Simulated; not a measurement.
# Static dielectric constant and longitudinal phonon frequencies of hypothetical KNaF₂ along the c axis

An infrared reflector made from an ionic crystal works between its transverse and longitudinal phonon frequencies, and a capacitor made from it depends on its static dielectric constant. For the hypothetical rhombohedral compound KNaF₂ (space group R-3m), two polar modes determine both properties along the c axis. The question is what they give together, and how much is lost by treating each mode by itself. The first attempt at a single-mode frequency below contains an error, which is found and corrected further on.

## From mode charges to a dielectric function

Let $Q_j$ be the normal coordinate of polar mode $j$, with transverse frequency $\omega_j$ and mode charge $p_j=\sum Z^*e/\sqrt{M}$. In the harmonic approximation and without damping, a macroscopic field $E$ along c drives it according to

$$\ddot Q_j=-\omega_j^2Q_j+p_jE .$$

Each mode adds $p_jQ_j/\Omega$ to the polarisation, where $\Omega$ is the cell volume. The electrons are taken to follow the field instantly, so that they contribute a constant $\varepsilon_\infty$. For a field of frequency $\omega$ this gives

$$\varepsilon(\omega)=\varepsilon_\infty+\sum_j\frac{\Omega_j^2}{\omega_j^2-\omega^2},\qquad \Omega_j^2=\frac{S_j\,e^2}{\varepsilon_0\,\Omega\,u}.$$

Here $S_j$ is the squared mode charge in units of $e^2/u$, and $\Omega_j$, with an index, is an ionic plasma frequency.

A longitudinal mode with its wave vector along c has $D=0$ but $E\neq0$, so its frequency is a zero of $\varepsilon(\omega)$. Written through its zeros and poles, the function is

$$\varepsilon(\omega)=\varepsilon_\infty\prod_j\frac{\omega_{Lj}^2-\omega^2}{\omega_j^2-\omega^2},$$

and at $\omega=0$ this becomes the generalised Lyddane-Sachs-Teller relation, $\prod_j(\omega_{Lj}/\omega_j)^2=\varepsilon(0)/\varepsilon_\infty$.

| quantity | symbol | value | unit | origin |
| --- | --- | --- | --- | --- |
| volume of the primitive cell | $\Omega$ | 61.613 | Å³ | computed [1] |
| electronic dielectric constant along this axis | $\varepsilon_\infty$ | 1.996 | – | computed [1] |
| transverse frequency of polar mode 1 | $\omega_1$ | 204.6 | cm⁻¹ | computed [1] |
| oscillator strength of mode 1, the squared mode charge (Σ Z* e/√M)² | $S_1$ | 0.2093 | e²/u | computed [1] |
| transverse frequency of polar mode 2 | $\omega_2$ | 244.2 | cm⁻¹ | computed [1] |
| oscillator strength of mode 2, the squared mode charge (Σ Z* e/√M)² | $S_2$ | 0.00541 | e²/u | computed [1] |

[1] Computed: unnamed code, DFT PBEsol, scalar-relativistic, plane waves, PAW; PAW set soft_1.

Constants: $e$ = 1.6022×10⁻¹⁹ C; $u$ = 1.6605×10⁻²⁷ kg; $e^2/4\pi\varepsilon_0$ = 14.4 eV Å; $c$ = 2.9979×10⁸ m/s.

The material data are computed, from the following run.

The runs behind the computed values (settings):

| task | program | k mesh | cutoff | occupations | volume an atom (Å³) | gap on the mesh (eV) |
| --- | --- | --- | --- | --- | --- | --- |
| phonons by linear response | unnamed code | 9×9×9 | 420 eV | fixed | 15.403 | 6.07 |

The gap is more than a hundred times the phonon energies, which justifies a constant $\varepsilon_\infty$.

## Oscillator strengths and the static constant

With frequencies expressed as wavenumbers, the conversion factor is

$$K=\frac{e^2}{\varepsilon_0\,u\,\text{Å}^3(2\pi c)^2}=\frac{4\pi\times14.400\times1.6022\times10^{-19}}{1.6605\times10^{-27}\times10^{-20}\times(2\pi\times2.9979\times10^{10})^2}=4.9210\times10^{7}\ \text{cm}^{-2}\,\text{Å}^3\,u/e^2 .$$

The factor $1.6022\times10^{-19}$ turns eV into J, $10^{-20}$ turns Å² into m², and $c$ is in cm/s. Then

$$\Omega_1^2=\frac{KS_1}{\Omega}=\frac{4.9210\times10^{7}\times0.2093}{61.613}=1.672\times10^{5}\ \text{cm}^{-2},$$

$$\Omega_2^2=\frac{KS_2}{\Omega}=\frac{4.9210\times10^{7}\times0.00541}{61.613}=4321\ \text{cm}^{-2}.$$

The static constant follows at $\omega=0$:

$$\varepsilon(0)=1.996+\frac{1.672\times10^{5}}{204.6^2}+\frac{4321}{244.2^2}=1.996+3.994+0.07246=6.063 .$$

Mode 1 supplies almost all of the ionic part. The structure has inversion symmetry, so there is no piezoelectric strain to add to this clamped-cell value.

## The strong mode by itself

A longitudinal displacement sets up a field that opposes it and stiffens the mode. The crystal screens this field, and its static constant has just been found. For mode 1 alone this suggests

$$\omega_{L1}^{\rm alone}=\sqrt{\omega_1^2+\frac{\Omega_1^2}{\varepsilon(0)}}=\sqrt{204.6^2+\frac{1.672\times10^{5}}{6.063}}=263.5\ \text{cm}^{-1}.$$

The Lyddane-Sachs-Teller relation offers a check. A crystal with mode 1 only would have a static constant of $1.996+3.994=5.990$, which is 3.0 times $\varepsilon_\infty$. The squared frequency ratio $(263.5/204.6)^2$ is only about 1.7. The two should be equal, so the step is wrong.

## What screens the field

Setting $D=0$ fixes the field as

$$E=-\frac{1}{\varepsilon_0\varepsilon_\infty\Omega}\sum_jp_jQ_j .$$

The ionic displacements stand explicitly in the sum, and only the electrons remain to screen them. Using $\varepsilon(0)$ counted the mode's own ionic response a second time. With the signs of the $Q_j$ chosen to make each $p_j$ positive, the equation of motion becomes

$$\ddot Q_i=-\omega_i^2Q_i-\frac{1}{\varepsilon_\infty}\sum_j\Omega_i\Omega_jQ_j .$$

Treating a mode alone means keeping only the term $j=i$, so that $\omega_L^2=\omega^2+\Omega^2/\varepsilon_\infty$. The corrected value for mode 1, and the value for mode 2, are

$$\omega_{L1}^{\rm alone}=\sqrt{204.6^2+\frac{1.672\times10^{5}}{1.996}}=354.4\ \text{cm}^{-1},$$

$$\omega_{L2}^{\rm alone}=\sqrt{244.2^2+\frac{4321}{1.996}}=248.6\ \text{cm}^{-1}.$$

The squared ratio for mode 1 is now 3.0, as required.

## Both modes in one field

With both modes kept, $\varepsilon(\omega)=0$ is a quadratic equation in $\omega^2$. The sum $\sigma$ and product $\beta$ of its roots are

$$\sigma=\omega_1^2+\omega_2^2+\frac{\Omega_1^2+\Omega_2^2}{\varepsilon_\infty}=204.6^2+244.2^2+\frac{1.672\times10^{5}+4321}{1.996}=1.8743\times10^{5}\ \text{cm}^{-2},$$

$$\beta=\omega_1^2\omega_2^2\,\frac{\varepsilon(0)}{\varepsilon_\infty}=204.6^2\times244.2^2\times\frac{6.063}{1.996}=7.5828\times10^{9}\ \text{cm}^{-4}.$$

The square root in the solution is $\sqrt{\sigma^2-4\beta}=\sqrt{4.799\times10^{9}}=69270\ \text{cm}^{-2}$, and therefore

$$\omega_{L1}=\sqrt{\frac{1.8743\times10^{5}-69270}{2}}=243.1\ \text{cm}^{-1},$$

$$\omega_{L2}=\sqrt{\frac{1.8743\times10^{5}+69270}{2}}=358.3\ \text{cm}^{-1}.$$

Putting the roots back into the Lyddane-Sachs-Teller product gives

$$1.996\times\left(\frac{243.1}{204.6}\times\frac{358.3}{244.2}\right)^2=6.066,$$

which agrees with $\varepsilon(0)$ within the rounding of the roots.

## How far off the single modes are

| quantity | model | reference value | unit | model less reference |
| --- | --- | --- | --- | --- |
| strongest mode taken alone, against the diagonalisation of the dynamical matrix with the macroscopic field (longitudinal mode next above it) | 354.4 | 243.0 (a) | cm⁻¹ | +111 (+46 %) |
| highest mode taken alone, against the diagonalisation of the dynamical matrix with the macroscopic field (highest of these longitudinal modes) | 248.6 | 358.2 (a) | cm⁻¹ | −110 (−31 %) |
| highest zero of ε(ω), against the diagonalisation of the dynamical matrix with the macroscopic field | 358.3 | 358.2 (a) | cm⁻¹ | +0.10 (+0.0 %) |
| static dielectric constant, against the relaxed-ion tensor of the same run | 6.063 | 6.061 (a) | – | +0.0020 (+0.0 %) |

(a) Full calculation, as in [1].

The zeros of $\varepsilon(\omega)$ and the static constant agree with the full calculation. Both sides use the same computed inputs and equivalent equations, so this agreement confirms the units and the bookkeeping, not the properties of a real crystal.

The large misses of the single-mode values come from pairing the modes in order of frequency. Paired by closeness instead, 354.4 lies 3.8 cm⁻¹ below the upper reference of 358.2, about 1 %, and 248.6 lies 5.6 cm⁻¹ above the lower one of 243.0, about 2 %. This pairing also fits the motion of the atoms. The coupling shifts the two frequencies by little compared with the distance between them, which for two coupled oscillators means that each longitudinal mode keeps mostly the pattern of one transverse mode.

The remaining errors are the neglected coupling through the common field. It leaves the sum of the squared frequencies unchanged and pushes the two apart, so the upper one rises and the lower one falls.

The weak mode even ends up below its own transverse frequency. The strong mode alone makes $\varepsilon$ negative from 204.6 to 354.4 cm⁻¹, and mode 2 lies inside that range. Its field is therefore screened by a negative background, which reverses the sign of its shift. The single-mode formula, with its positive $\varepsilon_\infty$, cannot give this reversal.

## Use in a reflector or a capacitor

For light polarised along c, $\varepsilon$ is negative from 204.6 to 243.1 cm⁻¹ and from 244.2 to 358.3 cm⁻¹, and there the crystal reflects strongly. The gap of 1.1 cm⁻¹ between the bands is narrower than the usual phonon damping at room temperature, roughly several cm⁻¹. A spectrum would show one broad band with a dip near the frequency of mode 2, not two separate bands.

Semilocal functionals such as PBEsol tend to overestimate $\varepsilon_\infty$. Take an overestimate of 10 % as an example. Since about two thirds of $\omega_{L2}^2$ varies as $1/\varepsilon_\infty$, this by itself would place the upper edge roughly 3 %, or 10 cm⁻¹, too low. That is acceptable for choosing a reflector material or a spectrometer range, but not for a filter whose edge must be right to a few cm⁻¹. At this level the strong mode alone, assigned to the upper edge, would serve as well.

The capacitance of a plate cut across the c axis is proportional to $\varepsilon(0)$. An error of 5 % in $\omega_1$ changes the ionic part by about 10 % and $\varepsilon(0)$ by about 0.4. The computed constant can size a capacitor with a tolerance of about 10 %, while a circuit tuned to 1 % needs a measured value.

Wall times in the study that this comes from, which may hold more runs than are used here (PBEsol, KNaF2, 4 atoms, k-mesh 9×9×9, cutoff 420 eV), all on 4 threads of Intel Xeon Platinum 8375C at 2.90GHz (Ice Lake), shared host:

| run | wall time |
| --- | --- |
| relaxation of atoms | 3.6 s |
| DFPT phonons | 85 s |
